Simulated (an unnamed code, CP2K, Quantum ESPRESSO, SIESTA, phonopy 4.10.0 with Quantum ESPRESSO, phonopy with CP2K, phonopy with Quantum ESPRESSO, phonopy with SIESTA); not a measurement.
**SiPb (Fm-3m): frozen phonons in the unit cell**

Wanted: relaxed cell and Γ modes of SiPb (Fm-3m), from more than one program.

Calculated with Quantum ESPRESSO 7.5; DFT PBE, scalar-relativistic, plane waves, JTH PAW pseudopotentials (first level).

The structure was built from a prototype and need not be the compound's stable phase.

### Step 1. Starting point

Symmetry: Fm-3m, No. 225, cubic system. Conventional cell: a = 5.450 Å, b = 5.450 Å, c = 5.450 Å, α = 90.00°, β = 90.00°, γ = 90.00°. Nearest to Pb lie 6 Si at 2.73 Å. Si has 6 Pb at 2.73 Å nearest. Farther neighbours are not listed.

### Step 2. A probe with smearing

A cheap run with smearing and empty bands tells whether the crystal has a gap, which sets the smearing width and the k meshes later on.

This step: DFT PBE, scalar-relativistic, plane waves, PAW; PAW set soft_1 (unnamed code).

The input, input.yaml:

```yaml
crystal:
  lattice:
    - [0.0, 2.725, 2.725]
    - [2.725, 0.0, 2.725]
    - [2.725, 2.725, 0.0]
  atoms:
    - { symbol: Pb, position: [0.0, 0.0, 0.0] }
    - { symbol: Si, position: [0.5, 0.5, 0.5] }
kpoints:
  mp_grid: { grid: [6, 6, 6] }
hamiltonian:
  xc: pbe
  pseudopotentials: { kind: paw, paw: { folder: soft_1 } }
scf:
  occupations: { method: gaussian, width: 0.1 }
output:
  forces: true
  stress: true
  eigenvalues: true
```

Started as:

```console
> dft run input.yaml --threads 4 --pin off --max-ram 9216MiB --backend cpu --events-out ev --progress --plain --runs-dir out
```

Numbers of over 12 decimals in the logs are rounded to 6 here.

Output:

```text
Engine: dft, aarch64-unknown-linux-gnu
Pseudopotentials: kind: paw
Pseudopotential: Pb, paw, valence charge 14, recommended cutoff 420 eV (normal), soft_1/Pb.paw
Pseudopotential: Si, paw, valence charge 4, recommended cutoff 420 eV (normal), soft_1/Si.paw
Functional definition: PBE
  parameter kappa = 0.804
  parameter beta = 0.066725
  exchange = pbe_x(kappa = kappa, mu = beta*pi^2/3)
  correlation = pbe_c(beta = beta)
Crystal: 2 atoms, lattice volume = 40.470 Å³
Basis set: ecut = 420 eV, 749 PW (Γ), exchange–correlation on 54×54×54 points (8 copies of the dense FFT grid, shifted against one another)
Bands: 13, of which v1, the nominal top of the filled ones, is band 9 counted from 1 (8 counted from 0)
Symmetry: 48 space group operations
Space group: Fm-3m (ITA 225), of the structure as read, at distance tolerance 3.4e-5 Å
k-points: 16 of 216
Non-local potential: Pb, projectors of the file, l = 0: 2, l = 1: 2, l = 2: 2, l = 3: 1
[...]
E_aug_tail   = 0.000034  (compensation charges beyond the density's cutoff)
  E_ewald      = -1445.302778
  E_smearing   = -0.005459  (= −TS)
  E_closure    = 0.000000  (closes the sum)
  Σ components = -12543.045220   (vs F -12543.045220, Δ=0.00e0)
--- Forces (eV/Å), atoms counted from 1 ---
  atom   1  Pb    -0.00000000     0.00000000     0.00000000
  atom   2  Si    -0.00000000    -0.00000000    -0.00000000
  max |Σ_I F_I| component: 4.18e-31 eV/Å
--- Stress (GPa, compression-positive) ---
       19.069276       0.000000      -0.000000
        0.000000      19.069276      -0.000000
        0.000000       0.000000      19.069276
  P = ⅓ Tr σ = 19.0693 GPa (190.693 kbar)
--- Band table (eV; the first three rows and the last of 16) ---
  k-point 0: bands = [... 5 lower, -1.1245, 12.3779, 12.3779, 12.3779, 12.9850, 18.6082, 18.6082, 18.6082]
  k-point 1: bands = [... 5 lower, -0.6868, 9.2554, 12.4571, 12.4571, 14.8587, 17.2931, 17.4009, 17.4009]
  k-point 2: bands = [... 5 lower, 0.6260, 5.8204, 12.8204, 12.8204, 14.9044, 15.2361, 15.2361, 16.2683]
  k-point 15: bands = [... 5 lower, 3.5228, 5.7968, 6.7879, 8.2934, 12.9025, 16.9153, 18.1333, 20.5481]
[key lines of the parts left out:]
SCF converged after 7 iterations
Free energy (F): -12543.045220 eV
Fermi energy:    12.445803 eV
```

Wall time 0.33 s (4 threads of Arm Neoverse V2, shared host); peak memory 0.27 GiB; 0.86 s of CPU time.

Worked out from the results:

| Quantity | Value |
| --- | --- |
| pressure | 19.07 GPa |
| volume per atom | 20.23 Å³ |
| gap on the k-mesh | 0 eV |

No gap opens on this mesh, so smearing is kept; the start stands at 19 GPa.

### Step 3. The level's own cell, Quantum ESPRESSO PBE

A level has its own equilibrium cell, which is sought here; levels that aren't relaxed below take the first one's cell. Plane waves with JTH PAW potentials: the basis doesn't move with the atoms and converges with the cutoff.

This step: DFT PBE, scalar-relativistic, plane waves, JTH PAW pseudopotentials (Quantum ESPRESSO 7.5).

The input, relax.py:

```python
import os
import numpy as np
from ase.io import read, write
from ase.calculators.espresso import Espresso, EspressoProfile
from ase.constraints import FixSymmetry
from ase.optimize import BFGS
from ase.filters import FrechetCellFilter

def calculator(label):
    return Espresso(profile=EspressoProfile(command='mpirun -n 4 pw.x -nk 4', pseudo_dir=os.path.abspath('pseudo')), directory=label,
                    pseudopotentials={'Pb': 'Pb.upf', 'Si': 'Si.upf'}, kpts=(14, 14, 14),
                    input_data=dict(ecutwfc=54.0, ecutrho=270.0, occupations='smearing', smearing='fd', degauss=0.00735, conv_thr=1e-10,
                                    mixing_beta=0.7, electron_maxstep=200, tprnfor=True, tstress=True, disk_io='none'))

atoms = read('POSCAR')
atoms.set_constraint(FixSymmetry(atoms, symprec=1e-3))
atoms.calc = calculator('relax')
opt = BFGS(FrechetCellFilter(atoms), trajectory='relax.traj')
if not opt.run(fmax=0.002, steps=80):
    raise RuntimeError('relaxation not converged')
print('cell', atoms.cell.cellpar().round(4), 'volume per atom', round(atoms.get_volume() / len(atoms), 4))
```

The input, POSCAR:

```
Pb Si
 1.0000000000000000
     0.0000000000000000    2.7250000000000001    2.7250000000000001
     2.7250000000000001    0.0000000000000000    2.7250000000000001
     2.7250000000000001    2.7250000000000001    0.0000000000000000
 Pb  Si 
   1   1
Direct
  0.0000000000000000  0.0000000000000000 -0.0000000000000000
  0.5000000000000000  0.5000000000000000  0.4999999999999999
```

Started as:

```console
> python relax.py
```

Output:

```text
[clock times left out]
Step          Energy          fmax
BFGS:    0   -12478.696779        2.371133
BFGS:    1   -12478.906874        1.690965
BFGS:    2   -12479.164665        0.333950
BFGS:    3   -12479.179672        0.063627
BFGS:    4   -12479.180815        0.003503
BFGS:    5   -12479.180866        0.000323
cell [ 4.1414  4.1414  4.1414 60.     60.     60.    ] volume per atom 25.1124
```

Relaxation path:

| step | energy less that of the first step (eV) | volume (Å³) |
| --- | --- | --- |
| 1 | 0.0000 | 40.47 |
| 2 | -0.2101 | 42.58 |
| 3 | -0.4679 | 48.31 |
| 4 | -0.4829 | 49.84 |
| 5 | -0.4840 | 50.20 |
| 6 | -0.4841 | 50.22 |

| conventional cell, symmetrised | before | after | change |
| --- | --- | --- | --- |
| a (Å) | 5.450 | 5.857 | +7.5 % |
| b (Å) | 5.450 | 5.857 | +7.5 % |
| c (Å) | 5.450 | 5.857 | +7.5 % |
| volume (Å³/atom) | 20.23 | 25.11 | +24.1 % |

Final coordinates:

```
CELL_PARAMETERS angstrom
0.00000 2.92839 2.92839
2.92839 0.00000 2.92839
2.92839 2.92839 0.00000
ATOMIC_POSITIONS crystal
Pb 0.00000 0.00000 0.00000
Si 0.50000 0.50000 0.50000
```

Numbers from this step:

```yaml
volume_per_atom: 25.11 Å³
```

The cutoff is raised for this step, since the stress converges more slowly than the forces and a low one would shrink the cell.

### Step 4. Forces on displaced atoms, Quantum ESPRESSO PBE (own cell)

At the zone centre all cells move alike, so single atoms of the unit cell are moved, by 0.02 Å along the few directions that symmetry leaves unlike.

The input, forces.py:

```python
import os
import numpy as np
from ase.io import read, write
from ase.calculators.espresso import Espresso, EspressoProfile
from glob import glob

def calculator(label):
    return Espresso(profile=EspressoProfile(command='mpirun -n 4 pw.x -nk 4', pseudo_dir=os.path.abspath('pseudo')), directory=label,
                    pseudopotentials={'Pb': 'Pb.upf', 'Si': 'Si.upf'}, kpts=(14, 14, 14),
                    input_data=dict(ecutwfc=40.0, ecutrho=200.0, occupations='smearing', smearing='fd', degauss=0.00735, conv_thr=1e-10,
                                    mixing_beta=0.7, electron_maxstep=200, tprnfor=True, tstress=False, disk_io='none'))

forces = []
for name in sorted(glob('POSCAR-*')):
    atoms = read(name, format='vasp')
    atoms.calc = calculator(name.replace('POSCAR', 'disp'))
    forces.append(atoms.get_forces())
    print(name, 'energy', round(atoms.get_potential_energy(), 6), 'eV  largest force', round(float(abs(forces[-1]).max()), 5), 'eV/A', flush=True)
np.save('forces.npy', np.array(forces))
```

The input, POSCAR:

```
Pb Si
 1.0000000000000000
     0.0000000000000000    2.9283944999999978    2.9283944999999973
     2.9283944999999991    0.0000000000000000    2.9283944999999982
     2.9283944999999991    2.9283944999999982    0.0000000000000000
 Pb  Si 
   1   1
Direct
  0.0000000000000000  0.0000000000000000 -0.0000000000000000
  0.5000000000000000  0.5000000000000001  0.4999999999999999
```

The input, displace.py:

```python
import phonopy
from phonopy.interface.calculator import read_crystal_structure, write_supercells_with_displacements

cell, info = read_crystal_structure('POSCAR', interface_mode='vasp')
ph = phonopy.Phonopy(cell, supercell_matrix=[1, 1, 1], primitive_matrix='P')
ph.generate_displacements(distance=0.02)
write_supercells_with_displacements('vasp', ph.supercell, ph.supercells_with_displacements)
ph.save('phonopy_disp.yaml')
print(len(ph.supercells_with_displacements), 'displaced supercells of', len(ph.supercell), 'atoms')
```

Started as:

```console
> python displace.py
> python forces.py
```

Output:

```text
POSCAR-001 energy -12479.160132 eV  largest force 0.03755 eV/A
POSCAR-002 energy -12479.160141 eV  largest force 0.03686 eV/A
```

The largest force component is 0.038 eV/Å. The forces are taken at 40 Ry, well under the cutoff of the relaxation, so they carry a larger basis error.

### Step 5. From forces to phonons, Quantum ESPRESSO PBE (own cell)

Forces over shifts give the constants, symmetry fills in the rest, and the drift of the forces is removed so that the acoustic modes vanish at Γ.

The input, phonons.py:

```python
import numpy as np
import phonopy

ph = phonopy.load('phonopy_disp.yaml', produce_fc=False, is_nac=False)
f = np.load('forces.npy')
ph.forces = f - f.mean(axis=1, keepdims=True)
ph.produce_force_constants()
ph.symmetrize_force_constants()
ph.run_qpoints([[0, 0, 0]])
print('THz', np.round(ph.qpoints.frequencies[0], 3))
ph.set_irreps([0, 0, 0], degeneracy_tolerance=0.05)
ph.show_irreps()
```

Started as:

```console
> python phonons.py
```

Output:

```text
THz [-0.     0.     0.     5.099  5.099  5.099]

-------------------------------
  Irreducible representations
-------------------------------
q-point: [0. 0. 0.]
Point group: m-3m
Point group at q-point: m-3m

Original rotation matrices:

     1         2         3         4         5         6
 --------  --------  --------  --------  --------  --------
  1  0  0  -1  0  0   1  1  1  -1 -1 -1   0  1  0   0 -1  0
  0  1  0   0 -1  0   0  0 -1   0  0  1   1  0  0  -1  0  0
  0  0  1   0  0 -1  -1  0  0   1  0  0  -1 -1 -1   1  1  1

     7         8         9        10        11        12
 --------  --------  --------  --------  --------  --------
  0  0 -1   0  0  1  -1 -1 -1   1  1  1   0 -1  0   0  1  0
  1  1  1  -1 -1 -1   0  0  1   0  0 -1  -1  0  0   1  0  0
  0 -1  0   0  1  0   0  1  0   0 -1  0   0  0 -1   0  0  1

    13        14        15        16        17        18
 --------  --------  --------  --------  --------  --------
  0  0  1   0  0 -1  -1  0  0   1  0  0   0  0  1   0  0 -1
 -1 -1 -1   1  1  1   0 -1  0   0  1  0   1  0  0  -1  0  0
  1  0  0  -1  0  0   1  1  1  -1 -1 -1   0  1  0   0 -1  0

    19        20        21        22        23        24
 --------  --------  --------  --------  --------  --------
 -1  0  0   1  0  0  -1 -1 -1   1  1  1   0 -1  0   0  1  0
  1  1  1  -1 -1 -1   0  1  0   0 -1  0   0  0 -1   0  0  1
  0  0 -1   0  0  1   1  0  0  -1  0  0   1  1  1  -1 -1 -1

    25        26        27        28        29        30
 --------  --------  --------  --------  --------  --------
  0  1  0   0 -1  0   0  0 -1   0  0  1   1  0  0  -1  0  0
 -1 -1 -1   1  1  1   0 -1  0   0  1  0   0  0  1   0  0 -1
  0  0  1   0  0 -1  -1  0  0   1  0  0  -1 -1 -1   1  1  1

    31        32        33        34        35        36
 --------  --------  --------  --------  --------  --------
  1  1  1  -1 -1 -1   0  1  0   0 -1  0   0  0 -1   0  0  1
[...]
37        38        39        40        41        42
 --------  --------  --------  --------  --------  --------
[...]
43        44        45        46        47        48
 --------  --------  --------  --------  --------  --------
[...]
Transformation matrix:

 0.000  0.500  0.500
 0.500  0.000  0.500
 0.500  0.500  0.000

Rotation matrices after transformation matrix:

     E         i        C4        S4       C4^2       sgh
 --------  --------  --------  --------  --------  --------
[...]
C4        S4       C4^2       sgh       C2        sgd
 --------  --------  --------  --------  --------  --------
[...]
C4^2       sgh       C2        sgd       C3        S6
 --------  --------  --------  --------  --------  --------
[...]
C2        sgd       C3        S6        C4        S4
 --------  --------  --------  --------  --------  --------
[...]
C3        S6        C2        sgd       C3        S6
 --------  --------  --------  --------  --------  --------
[...]
C4        S4        C3        S6        C4        S4
 --------  --------  --------  --------  --------  --------
[...]
0  1  0   0 -1  0   0  0  1   0  0 -1   0  0  1   0  0 -1
  1  0  0  -1  0  0   1  0  0  -1  0  0   0 -1  0   0  1  0

    C3        S6        C2        sgd       C3        S6
 --------  --------  --------  --------  --------  --------
  0 -1  0   0  1  0  -1  0  0   1  0  0   0 -1  0   0  1  0
  0  0  1   0  0 -1   0  0  1   0  0 -1   0  0 -1   0  0  1
 -1  0  0   1  0  0   0  1  0   0 -1  0   1  0  0  -1  0  0

    C2        sgd       C3        S6        C4        S4
 --------  --------  --------  --------  --------  --------
 -1  0  0   1  0  0   0  1  0   0 -1  0   1  0  0  -1  0  0
  0  0 -1   0  0  1   0  0 -1   0  0  1   0  0 -1   0  0  1
  0 -1  0   0  1  0  -1  0  0   1  0  0   0  1  0   0 -1  0

Character table:

  1 (  -0.000): T1u
    ( 3,   0.0) ( 3, 180.0) ( 1,   0.0) ( 1, 180.0) ( 1, 180.0) ( 1,   0.0)
    ( 1,   0.0) ( 1, 180.0) ( 1, 180.0) ( 1,   0.0) ( 1, 180.0) ( 1,   0.0)
    ( 1, 180.0) ( 1,   0.0) ( 1, 180.0) ( 1,   0.0) ( 0,   0.0) ( 0,   0.0)
    ( 1, 180.0) ( 1,   0.0) ( 0,   0.0) ( 0,   0.0) ( 1,   0.0) ( 1, 180.0)
    ( 0,   0.0) ( 0,   0.0) ( 1, 180.0) ( 1,   0.0) ( 0,   0.0) ( 0,   0.0)
    ( 1,   0.0) ( 1, 180.0) ( 0,   0.0) ( 0,   0.0) ( 1,   0.0) ( 1, 180.0)
    ( 0,   0.0) ( 0,   0.0) ( 1, 180.0) ( 1,   0.0) ( 0,   0.0) ( 0,   0.0)
    ( 1, 180.0) ( 1,   0.0) ( 0,   0.0) ( 0,   0.0) ( 1,   0.0) ( 1, 180.0)

  4 (   5.099): T1u
    ( 3,   0.0) ( 3, 180.0) ( 1,   0.0) ( 1, 180.0) ( 1, 180.0) ( 1,   0.0)
    ( 1,   0.0) ( 1, 180.0) ( 1, 180.0) ( 1,   0.0) ( 1, 180.0) ( 1,   0.0)
    ( 1, 180.0) ( 1,   0.0) ( 1, 180.0) ( 1,   0.0) ( 0,   0.0) ( 0,   0.0)
    ( 1, 180.0) ( 1,   0.0) ( 0,   0.0) ( 0,   0.0) ( 1,   0.0) ( 1, 180.0)
    ( 0,   0.0) ( 0,   0.0) ( 1, 180.0) ( 1,   0.0) ( 0,   0.0) ( 0,   0.0)
    ( 1,   0.0) ( 1, 180.0) ( 0,   0.0) ( 0,   0.0) ( 1,   0.0) ( 1, 180.0)
    ( 0,   0.0) ( 0,   0.0) ( 1, 180.0) ( 1,   0.0) ( 0,   0.0) ( 0,   0.0)
    ( 1, 180.0) ( 1,   0.0) ( 0,   0.0) ( 0,   0.0) ( 1,   0.0) ( 1, 180.0)
```

Worked out from the results:

```yaml
highest_optical_zone_centre_mode_no_lo_to_term: 170.1 cm⁻¹
lowest_optical_zone_centre_mode: 170.1 cm⁻¹
```

No LO-TO term; unit eigenvectors of the mass-weighted matrix. The modes at Γ (shares of kinetic energy by element, %):

| mode | frequency (cm⁻¹) | symmetry | Pb % | Si % |
| --- | --- | --- | --- | --- |
| 1 | 0.0 | T1u | 88 | 12 |
| 2 | 0.0 | T1u | 88 | 12 |
| 3 | 0.0 | T1u | 88 | 12 |
| 4 | 170.1 | T1u | 12 | 88 |
| 5 | 170.1 | T1u | 12 | 88 |
| 6 | 170.1 | T1u | 12 | 88 |

Displacements in mode 4 (170.1 cm⁻¹), the largest set to 1:
```
Pb1 -0.14  0.00  0.00
Si2  1.00  0.00  0.00
```

The lowest optical mode at Γ lies at 170 cm⁻¹.

### Step 6. Relaxing the cell, CP2K PBE DZVP-MOLOPT-SR-GTH

A level has its own equilibrium cell, which is sought here; levels that aren't relaxed below take the first one's cell. Gaussian orbitals (DZVP-MOLOPT-SR-GTH) carry the states and a plane-wave grid the density; both limit the forces.

This step: DFT PBE, Gaussian and plane waves, DZVP-MOLOPT-SR-GTH basis, GTH pseudopotentials (CP2K 2026.2).

The input, relax.py:

```python
import os
import numpy as np
from ase.io import read, write
from ase.units import Rydberg
from ase.calculators.cp2k import CP2K
from ase.constraints import FixSymmetry
from ase.optimize import BFGS
from ase.filters import FrechetCellFilter

INP = '''&FORCE_EVAL
 &DFT
  &XC
   &XC_FUNCTIONAL PBE
   &END
  &END
  &MGRID
   REL_CUTOFF 60
  &END
  &QS
   EPS_DEFAULT 1E-12
  &END
  &KPOINTS
   SCHEME MONKHORST-PACK 12 12 12
   GAMMA_CENTERED T
  &END
  &SCF
   EPS_SCF 2E-8
   SCF_GUESS ATOMIC
   ADDED_MOS 8
   &DIAGONALIZATION
   &END
   &MIXING
    METHOD BROYDEN_MIXING
    ALPHA 0.2
    NBUFFER 10
   &END
   &SMEAR
    METHOD FERMI_DIRAC
    ELECTRONIC_TEMPERATURE 1160
   &END
  &END
 &END
&END'''

def calculator(label):
    return CP2K(command='mpirun -n 4 cp2k.psmp -s', label=label, xc=None, basis_set='DZVP-MOLOPT-SR-GTH', basis_set_file='BASIS_MOLOPT',
                potential_file='GTH_POTENTIALS', pseudo_potential='GTH-PBE', cutoff=800 * Rydberg, max_scf=200,
                stress_tensor=True, print_level='MEDIUM', inp=INP)

atoms = read('POSCAR')
atoms.set_constraint(FixSymmetry(atoms, symprec=1e-3))
atoms.calc = calculator('relax')
opt = BFGS(FrechetCellFilter(atoms), trajectory='relax.traj')
if not opt.run(fmax=0.002, steps=80):
    raise RuntimeError('relaxation not converged')
print('cell', atoms.cell.cellpar().round(4), 'volume per atom', round(atoms.get_volume() / len(atoms), 4))
```

POSCAR is that of step 4.

Started as:

```console
> python relax.py
```

Output:

```text
[clock times left out]
Step          Energy          fmax
BFGS:    0     -203.279860        0.062995
BFGS:    1     -203.280015        0.051692
BFGS:    2     -203.280337        0.000518
cell [ 4.1518  4.1518  4.1518 60.     60.     60.    ] volume per atom 25.3021
```

Relaxation path:

| step | energy less that of the first step (eV) | volume (Å³) |
| --- | --- | --- |
| 1 | 0.0000 | 50.22 |
| 2 | -0.0002 | 50.29 |
| 3 | -0.0005 | 50.60 |

| conventional cell, symmetrised | before | after | change |
| --- | --- | --- | --- |
| a (Å) | 5.857 | 5.871 | +0.3 % |
| b (Å) | 5.857 | 5.871 | +0.3 % |
| c (Å) | 5.857 | 5.871 | +0.3 % |
| volume (Å³/atom) | 25.11 | 25.30 | +0.8 % |

Final coordinates:

```
Pb Si
1.0
     0.00000    2.93575    2.93575
     2.93575    0.00000    2.93575
     2.93575    2.93575    0.00000
Pb Si
1 1
Direct
  0.00000 0.00000 0.00000
  0.50000 0.50000 0.50000
```

Numbers from this step:

| Quantity | Value |
| --- | --- |
| volume per atom | 25.30 Å³ |

Its volume is 0.8 % above that of the first level.

### Step 7. Forces on displaced atoms, CP2K PBE DZVP-MOLOPT-SR-GTH (own cell)

The input, forces.py:

```python
import os
import numpy as np
from ase.io import read, write
from ase.units import Rydberg
from ase.calculators.cp2k import CP2K
from glob import glob

INP = '''&FORCE_EVAL
 &DFT
  &XC
   &XC_FUNCTIONAL PBE
   &END
  &END
  &MGRID
   REL_CUTOFF 60
  &END
  &QS
   EPS_DEFAULT 1E-12
  &END
  &KPOINTS
   SCHEME MONKHORST-PACK 12 12 12
   GAMMA_CENTERED T
  &END
  &SCF
   EPS_SCF 2E-8
   SCF_GUESS ATOMIC
   ADDED_MOS 8
   &DIAGONALIZATION
   &END
   &MIXING
    METHOD BROYDEN_MIXING
    ALPHA 0.2
    NBUFFER 10
   &END
   &SMEAR
    METHOD FERMI_DIRAC
    ELECTRONIC_TEMPERATURE 1160
   &END
  &END
 &END
&END'''

def calculator(label):
    return CP2K(command='mpirun -n 4 cp2k.psmp -s', label=label, xc=None, basis_set='DZVP-MOLOPT-SR-GTH', basis_set_file='BASIS_MOLOPT',
                potential_file='GTH_POTENTIALS', pseudo_potential='GTH-PBE', cutoff=800 * Rydberg, max_scf=200,
                stress_tensor=False, print_level='MEDIUM', inp=INP)

forces = []
for name in sorted(glob('POSCAR-*')):
    atoms = read(name, format='vasp')
    atoms.calc = calculator(name.replace('POSCAR', 'disp'))
    forces.append(atoms.get_forces())
    print(name, 'energy', round(atoms.get_potential_energy(), 6), 'eV  largest force', round(float(abs(forces[-1]).max()), 5), 'eV/A', flush=True)
    atoms.calc.close()
np.save('forces.npy', np.array(forces))
```

The input, POSCAR:

```
Pb Si
 1.0000000000000000
     0.0000000000000000    2.9357475000000002    2.9357475000000011
     2.9357475000000015    0.0000000000000000    2.9357475000000002
     2.9357475000000015    2.9357475000000002    0.0000000000000000
 Pb  Si 
   1   1
Direct
  0.0000000000000000  0.0000000000000000  0.0000000000000000
  0.4999999999999999  0.5000000000000001  0.4999999999999999
```

displace.py is that of step 4.

Started as:

```console
> python displace.py
> python forces.py
```

Output:

```text
POSCAR-001 energy -203.279839 eV  largest force 0.0352 eV/A
POSCAR-002 energy -203.279839 eV  largest force 0.0352 eV/A
```

Numbers from this step:

| Item | Value |
| --- | --- |
| net force left over, by displaced cell | 1.00e-5, 0 eV/Å |

The largest force component is 0.035 eV/Å.

[end of part 1 of 2]

[Host names and launcher messages were left out of these logs when they were recorded.]

[Logs are printed without paths, hosts, clocks, repeated set-up lines and the standing remarks that a program may print on its own settings, such as how far it seeks lower states.]

[Hosts, paths, dates, database ids (printed as entryN), source tags and the programs' standing remarks are cut or masked in the printed files.]
